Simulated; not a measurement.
# Amorphous Ga2O3: valence band and core levels, part 5 of 7

Aim: make a small model of amorphous Ga2O3 and see how disorder spreads its core levels and valence spectrum.

DFT, PBE, plane-wave PAW, scalar-relativistic; PAW set soft_1.

So far. Step 5 (Dynamics at 300 K): Beyond half the shortest lattice vector, 3.9 Å, g(r) counts periodic images.

**6. Relaxation**

The quenched cell is relaxed to a local minimum.

File input.yaml:

```yaml
crystal:
  lattice:
    - [7.7740536044, 0.0, 0.0]
    - [0.0, 7.7740536044, 0.0]
    - [0.0, 0.0, 7.7740536044]
  atoms:
    - { symbol: Ga, position: [0.7991400367, 1.0785897995, 0.7806004444] }
    - { symbol: Ga, position: [0.1627218118, 0.2564774319, 0.7093086503] }
    - { symbol: Ga, position: [0.0470562555, 0.9305845142, 1.0485609813] }
    - { symbol: Ga, position: [0.5339093352, 0.4862901494, 0.2835742819] }
    - { symbol: Ga, position: [0.415164235, 0.7454173649, 0.6089342876] }
    - { symbol: Ga, position: [0.6612747636, 1.075006008, 0.1453867149] }
    - { symbol: Ga, position: [0.2504519813, 0.5526513884, -0.0354173911] }
    - { symbol: Ga, position: [0.7844915446, 0.7750805434, 0.3923436676] }
    - { symbol: Ga, position: [0.6366909193, 0.4330026776, 0.7117439938] }
    - { symbol: Ga, position: [0.8712778682, 0.3995973524, 1.0598342176] }
    - { symbol: Ga, position: [0.0218397905, 0.7385695368, 0.7023702089] }
    - { symbol: Ga, position: [0.588515083, 0.7582353385, 1.0368578819] }
    - { symbol: Ga, position: [0.9159827584, 0.3140427098, 0.4323908969] }
    - { symbol: Ga, position: [0.3029715179, 0.0817635377, 0.3763405047] }
    - { symbol: Ga, position: [1.1314161933, 0.6285820087, 0.3176259754] }
    - { symbol: Ga, position: [0.3614792246, 1.1636259266, 0.0076410805] }
    - { symbol: O, position: [-0.0288551145, 0.42057627, 0.8106183395] }
    - { symbol: O, position: [0.208450252, 1.0743187502, 0.1565461276] }
    - { symbol: O, position: [0.5713267102, 0.5738089509, 0.5070132863] }
    - { symbol: O, position: [0.9147595253, 0.5552999752, 0.4364189691] }
    - { symbol: O, position: [0.8070107855, 0.9165306707, 0.9898977003] }
    - { symbol: O, position: [0.3582523926, 0.9807098748, 0.5786361178] }
    - { symbol: O, position: [0.9992565725, 0.8314735295, 0.2717508254] }
    - { symbol: O, position: [0.4901684326, -0.0250300366, -0.0189286554] }
    - { symbol: O, position: [0.6114953889, 0.8779193678, 0.2747597316] }
    - { symbol: O, position: [0.859168042, 0.5609446397, 0.7800464888] }
    - { symbol: O, position: [0.5084150713, 0.6394994306, -0.1768588142] }
    - { symbol: O, position: [1.0353800068, 0.0991468324, 0.8332128466] }
    - { symbol: O, position: [0.3714562403, 0.6145718689, 0.171035545] }
    - { symbol: O, position: [0.7184405343, 0.5679276716, 0.1489287788] }
    - { symbol: O, position: [-0.1541422557, 0.8882501505, 0.6209886984] }
    - { symbol: O, position: [0.1586254028, 0.2547542155, 0.4900287898] }
    - { symbol: O, position: [0.1405598905, 0.7543718095, 0.910911818] }
    - { symbol: O, position: [0.7274086917, 1.253479779, 0.583003333] }
    - { symbol: O, position: [0.342168908, 0.3484652072, 0.8424670435] }
    - { symbol: O, position: [0.1003165146, 0.4693209806, 0.1257125088] }
    - { symbol: O, position: [0.6819272425, 1.2762172394, -0.0802910441] }
    - { symbol: O, position: [0.2120992726, 0.6326752307, 0.5663840619] }
    - { symbol: O, position: [0.8636828922, 0.2179061102, 0.2111469247] }
    - { symbol: O, position: [0.4786960659, 0.242875866, 0.2409156768] }
kpoints:
  mp_grid: { grid: [2, 2, 2] }
scf:
  occupations: { method: fermi_dirac, width: 0.03 }
  n_extra_bands: 28
hamiltonian:
  xc: pbe
  pseudopotentials: { kind: paw, paw: { folder: soft_1 } }
output:
  forces: true
relax:
  f_tol: 0.05
  max_steps: 60
```

Started as:

```bash
$ dft run input.yaml --threads 8 --pin off --max-ram 23552MiB --backend cpu --events-out ev --progress --plain --runs-dir out
```

Numbers of over 12 decimals in the logs are rounded to 6 here.

What it wrote:

```text
[...]
Crystal: 40 atoms, lattice volume = 469.832 Å³
Basis set: ecut = 420 eV, 9093 PW (Γ), exchange–correlation on 108×108×108 points (8 copies of the dense FFT grid, shifted against one another)
Bands: 204, of which v1, the nominal top of the filled ones, is band 176 counted from 1 (175 counted from 0)
Symmetry: 1 space group operations
[...]
k-points: 8
[...]
SCF iter   1: F=—  HF=-74158.943949 eV  |F-HF|=—  |Δ(HF+E_count)|=         —  Δρ=1.15e-1  dr2=3.67e1  ethr=3.10e-3  ⟨swp⟩=5.4  Hψ=5064  notcnv=0  defer=92
[...]
SCF iter   8: F=-74147.033255 eV  HF=-74147.033258 eV  |F-HF|=2.21e-6  |Δ(HF+E_count)|=   4.12e-5  Δρ=6.82e-5  dr2=1.88e-5  ethr=1.78e-8  ⟨swp⟩=2.0  Hψ=5959  notcnv=0
SCF 1 converged in 8 iterations: F = -74147.033255 eV  dr2 = 1.88e-5
[...]
relax step   1: F+E_penalty+E_count = -74147.03325541 eV  Δ(F+E_penalty+E_count) = +0.000e0 eV  max|allowed force component| = 3.332e0 eV/Å  Δτ_max = 0.0000 Å  (8 SCF iters, dr2 threshold 6.25e-5 eV, accepted)
[...]
SCF iter   7: F=-74148.336994 eV  HF=-74148.337005 eV  |F-HF|=1.12e-5  |Δ(HF+E_count)|=   3.71e-5  Δρ=7.03e-5  dr2=2.26e-5  ethr=1.42e-8  ⟨swp⟩=3.0  Hψ=4481  notcnv=0
SCF 2 converged in 7 iterations: F = -74148.336994 eV  dr2 = 2.26e-5
relax step   2: F+E_penalty+E_count = -74148.33699390 eV  Δ(F+E_penalty+E_count) = -1.304e0 eV  max|allowed force component| = 1.770e0 eV/Å  Δτ_max = 0.1024 Å  (7 SCF iters, dr2 threshold 1.00e-4 eV, accepted)
[...]
SCF iter   8: F=-74148.985828 eV  HF=-74148.985835 eV  |F-HF|=7.31e-6  |Δ(HF+E_count)|=   7.20e-6  Δρ=5.70e-5  dr2=1.04e-5  ethr=2.29e-8  ⟨swp⟩=3.1  Hψ=4502  notcnv=0
SCF 3 converged in 8 iterations: F = -74148.985828 eV  dr2 = 1.04e-5
[...]
relax step   3: F+E_penalty+E_count = -74148.98582767 eV  Δ(F+E_penalty+E_count) = -6.488e-1 eV  max|allowed force component| = 1.638e0 eV/Å  Δτ_max = 0.2000 Å  (8 SCF iters, dr2 threshold 1.00e-4 eV, accepted)
[... from here on, the SCF cycles and remarks between the steps are left out ...]
relax step   4: F+E_penalty+E_count = -74150.22383098 eV  Δ(F+E_penalty+E_count) = -1.238e0 eV  max|allowed force component| = 3.606e0 eV/Å  Δτ_max = 0.2000 Å  (9 SCF iters, dr2 threshold 1.00e-4 eV, accepted)
relax step   5: F+E_penalty+E_count = -74151.75423428 eV  Δ(F+E_penalty+E_count) = -1.530e0 eV  max|allowed force component| = 1.377e0 eV/Å  Δτ_max = 0.1948 Å  (13 SCF iters, dr2 threshold 1.00e-4 eV, accepted)
relax step   6: F+E_penalty+E_count = -74152.75976759 eV  Δ(F+E_penalty+E_count) = -1.006e0 eV  max|allowed force component| = 1.271e0 eV/Å  Δτ_max = 0.2000 Å  (7 SCF iters, dr2 threshold 1.00e-4 eV, accepted)
relax step   7: F+E_penalty+E_count = -74153.33014074 eV  Δ(F+E_penalty+E_count) = -5.704e-1 eV  max|allowed force component| = 6.332e-1 eV/Å  Δτ_max = 0.1948 Å  (7 SCF iters, dr2 threshold 1.00e-4 eV, accepted)
relax step   8: F+E_penalty+E_count = -74153.61387748 eV  Δ(F+E_penalty+E_count) = -2.837e-1 eV  max|allowed force component| = 2.491e-1 eV/Å  Δτ_max = 0.2000 Å  (7 SCF iters, dr2 threshold 9.95e-5 eV, accepted)
relax step   9: F+E_penalty+E_count = -74153.69370977 eV  Δ(F+E_penalty+E_count) = -7.983e-2 eV  max|allowed force component| = 1.720e-1 eV/Å  Δτ_max = 0.2000 Å  (8 SCF iters, dr2 threshold 9.61e-6 eV, accepted)
relax step  10: F+E_penalty+E_count = -74153.73206114 eV  Δ(F+E_penalty+E_count) = -3.835e-2 eV  max|allowed force component| = 1.597e-1 eV/Å  Δτ_max = 0.2000 Å  (8 SCF iters, dr2 threshold 4.58e-6 eV, accepted)
relax step  11: F+E_penalty+E_count = -74153.76567238 eV  Δ(F+E_penalty+E_count) = -3.361e-2 eV  max|allowed force component| = 9.139e-2 eV/Å  Δτ_max = 0.1583 Å  (7 SCF iters, dr2 threshold 1.22e-5 eV, accepted)
relax step  12: F+E_penalty+E_count = -74153.71170231 eV  Δ(F+E_penalty+E_count) = +5.397e-2 eV  max|allowed force component| = 4.984e-1 eV/Å  Δτ_max = 0.1951 Å  (8 SCF iters, dr2 threshold 2.74e-6 eV, rejected (line search))
SCF iter   1: F=—  HF=-74153.867574 eV  |F-HF|=—  |Δ(HF+E_count)|=         —  Δρ=1.62e-2  dr2=3.93e-1  ethr=1.07e-3  ⟨swp⟩=4.0  Hψ=3804  notcnv=0  defer=176
[...]
SCF iter  10: F=-74153.771313 eV  HF=-74153.771313 eV  |F-HF|=2.18e-8  |Δ(HF+E_count)|=   9.85e-8  Δρ=3.39e-6  dr2=4.53e-8  ethr=2.84e-11  ⟨swp⟩=4.0  Hψ=4988  notcnv=0
SCF 13 converged in 10 iterations: F = -74153.771313 eV  dr2 = 4.53e-8
relax step  13: F+E_penalty+E_count = -74153.77131253 eV  Δ(F+E_penalty+E_count) = -5.640e-3 eV  max|allowed force component| = 2.889e-2 eV/Å  Δτ_max = 0.0532 Å  (10 SCF iters, accepted)
SCF converged after 10 iterations
Free energy (F): -74153.771313 eV
[...]
Internal energy: -74153.771313 eV  (E = F + TS)
E sigma→0 (E₀):  -74153.771313 eV
Fermi energy:    7.599614 eV
[...]
--- Forces (eV/Å), atoms counted from 1 ---
  atom   1  Ga     0.01678739     0.00430271    -0.00514495
  atom   2  Ga     0.00410423    -0.01128929     0.00430705
  atom   3  Ga     0.00066816    -0.00215227    -0.00512643
  atom   4  Ga     0.00373070     0.00726689    -0.00133887
  atom   5  Ga    -0.00391982    -0.01170711    -0.00002670
  atom   6  Ga     0.00795589     0.01685568    -0.01177960
  atom   7  Ga    -0.00349101    -0.00120023    -0.01620219
  atom   8  Ga     0.02889399    -0.00277964     0.01598065
  atom   9  Ga     0.00376205     0.00142362     0.00305860
  atom  10  Ga     0.00031707    -0.00942467    -0.00607378
  atom  11  Ga    -0.00881509     0.00429033     0.00216823
  atom  12  Ga     0.00578164    -0.00121581    -0.02838086
  atom  13  Ga     0.00821039     0.00033729     0.01680477
  atom  14  Ga    -0.00340067    -0.00373579     0.00646427
  atom  15  Ga    -0.00397186     0.00223822     0.00448340
  atom  16  Ga    -0.01162892     0.02499716    -0.01258453
  atom  17  O     -0.00613507     0.00285709     0.00153949
  atom  18  O     -0.00583061     0.00585503     0.01304759
  atom  19  O     -0.00119670     0.00150098     0.00185237
  atom  20  O     -0.00390807    -0.00787848    -0.00122947
  atom  21  O      0.00373650    -0.00231512    -0.00103688
  atom  22  O     -0.00784382     0.00459311    -0.00105388
  atom  23  O     -0.00430070     0.00097938    -0.00171419
  atom  24  O      0.00374871    -0.00600473     0.01083332
  atom  25  O     -0.01146453     0.01513994     0.00542303
  atom  26  O     -0.00100175    -0.00310253     0.00610361
  atom  27  O      0.00050963    -0.00544138    -0.00846438
  atom  28  O     -0.00399649     0.00076032     0.00006699
  atom  29  O      0.00674709    -0.00774267     0.00062594
  atom  30  O     -0.00696900     0.00274922     0.00737201
  atom  31  O     -0.00687758    -0.00097410     0.00380319
  atom  32  O     -0.00521597     0.00352514    -0.00757914
  atom  33  O     -0.01117523    -0.00800062     0.00981217
  atom  34  O      0.00231168     0.00244311    -0.00947061
  atom  35  O      0.00217687     0.00271749     0.00764425
  atom  36  O      0.00049745     0.00095870     0.00216919
  atom  37  O     -0.01890459    -0.01695746     0.00796800
  atom  38  O      0.00776256     0.00185511    -0.00307162
  atom  39  O      0.00384280    -0.00423986    -0.00766978
  atom  40  O      0.01854053    -0.00146823    -0.00364223
  max |Σ_I F_I| component: 6.20e-5 eV/Å
--- Relaxed structure (13 steps of the walk, 12 accepted, 0 SCFs on fresh bases) ---
  F+E_penalty+E_count = -74153.77131253 eV   max|allowed force component| = 2.889e-2 eV/Å
  atoms:
    - { symbol: Ga, position: [0.824378, 1.073881, 0.767119] }
    - { symbol: Ga, position: [0.178578, 0.260136, 0.711158] }
    - { symbol: Ga, position: [0.052136, 0.936425, 1.040789] }
    - { symbol: Ga, position: [0.515471, 0.486654, 0.289299] }
    - { symbol: Ga, position: [0.397951, 0.747126, 0.612347] }
    - { symbol: Ga, position: [0.683236, 1.065233, 0.154860] }
    - { symbol: Ga, position: [0.237195, 0.573230, -0.034162] }
    - { symbol: Ga, position: [0.814207, 0.793675, 0.401384] }
    - { symbol: Ga, position: [0.616511, 0.414070, 0.728179] }
    - { symbol: Ga, position: [0.853994, 0.418436, 1.032193] }
    - { symbol: Ga, position: [-0.010742, 0.668115, 0.703880] }
    - { symbol: Ga, position: [0.632838, 0.742488, 0.973796] }
    - { symbol: Ga, position: [0.907097, 0.316150, 0.427620] }
    - { symbol: Ga, position: [0.305945, 0.092327, 0.371266] }
    - { symbol: Ga, position: [1.123342, 0.624866, 0.316708] }
    - { symbol: Ga, position: [0.387198, 1.158154, 0.00909243] }
    - { symbol: O, position: [0.087216, 0.458576, 0.799511] }
    - { symbol: O, position: [0.209587, 1.082077, 0.149965] }
    - { symbol: O, position: [0.533465, 0.545205, 0.522753] }
    - { symbol: O, position: [0.900583, 0.559080, 0.455343] }
    - { symbol: O, position: [0.814588, 0.926181, 0.983007] }
    - { symbol: O, position: [0.378400, 0.980939, 0.563963] }
    - { symbol: O, position: [1.012989, 0.834696, 0.266177] }
    - { symbol: O, position: [0.508491, -0.040189, -0.00521306] }
    - { symbol: O, position: [0.629666, 0.897662, 0.313828] }
    - { symbol: O, position: [0.779251, 0.582075, 0.829893] }
    - { symbol: O, position: [0.450012, 0.643192, -0.166127] }
    - { symbol: O, position: [1.053636, 0.106806, 0.838713] }
    - { symbol: O, position: [0.341122, 0.618529, 0.192919] }
    - { symbol: O, position: [0.688381, 0.571903, 0.146804] }
    - { symbol: O, position: [-0.146920, 0.867261, 0.628523] }
    - { symbol: O, position: [0.141996, 0.250148, 0.475639] }
    - { symbol: O, position: [0.127814, 0.771876, 0.889274] }
    - { symbol: O, position: [0.754544, 1.242438, 0.596304] }
    - { symbol: O, position: [0.392318, 0.296371, 0.817323] }
    - { symbol: O, position: [0.064092, 0.478393, 0.129192] }
    - { symbol: O, position: [0.710003, 1.255798, -0.082877] }
    - { symbol: O, position: [0.188578, 0.667035, 0.543420] }
    - { symbol: O, position: [0.844922, 0.231543, 0.218299] }
    - { symbol: O, position: [0.476382, 0.244967, 0.240280] }
```

Wall time 84 s (8 threads of Intel Xeon 6975P-C (Granite Rapids), shared host); peak memory 3.5 GiB.

Step by step:

| step | energy less that of the first step (eV) | largest force component (eV/Å) |
| --- | --- | --- |
| 1 | 0.0000 | 3.3319 |
| 2 | -1.3037 | 1.7699 |
| 3 | -1.9526 | 1.6378 |
| 4 | -3.1906 | 3.6056 |
| 5 | -4.7210 | 1.3772 |
| 6 | -5.7265 | 1.2710 |
| 7 | -6.2969 | 0.6332 |
| 8 | -6.5806 | 0.2491 |
| 9 | -6.6605 | 0.1720 |
| 10 | -6.6988 | 0.1597 |
| 11 | -6.7324 | 0.0914 |
| 12 | -6.6784 | 0.4984 |
| 13 | -6.7381 | 0.0289 |

Relaxation step 12 was tried and not accepted.

The atoms that moved most (Å):

| atom | dx | dy | dz | length |
| --- | --- | --- | --- | --- |
| O17 | 0.902 | 0.295 | -0.086 | 0.953 |
| O26 | -0.621 | 0.164 | 0.388 | 0.750 |
| Ga12 | 0.345 | -0.122 | -0.490 | 0.612 |
| Ga11 | -0.253 | -0.548 | 0.012 | 0.604 |
| O35 | 0.390 | -0.405 | -0.195 | 0.595 |
| O27 | -0.454 | 0.029 | 0.083 | 0.463 |
| O19 | -0.294 | -0.222 | 0.122 | 0.389 |
| O38 | -0.183 | 0.267 | -0.179 | 0.370 |

This step gave:

* free energy: -74153.7713 eV
* Fermi energy: 7.600 eV
* gap by band count: 1.355 eV

The relaxation ends 168 meV an atom lower, with a largest force component of 0.029 eV/Å.

[end of part 5 of 7]

[Logs are printed without paths, hosts, clocks, repeated set-up lines and the standing remarks that a program may print on its own settings, such as how far it seeks lower states.]

[Hosts, paths, dates, database ids (printed as entryN), source tags and the programs' standing remarks are cut or masked in the printed files.]

[Maps of the electrostatic potential energy from the program leave out the sawtooth potential of an applied field or a dipole correction, so their vacuum need not be flat; work functions include it.]
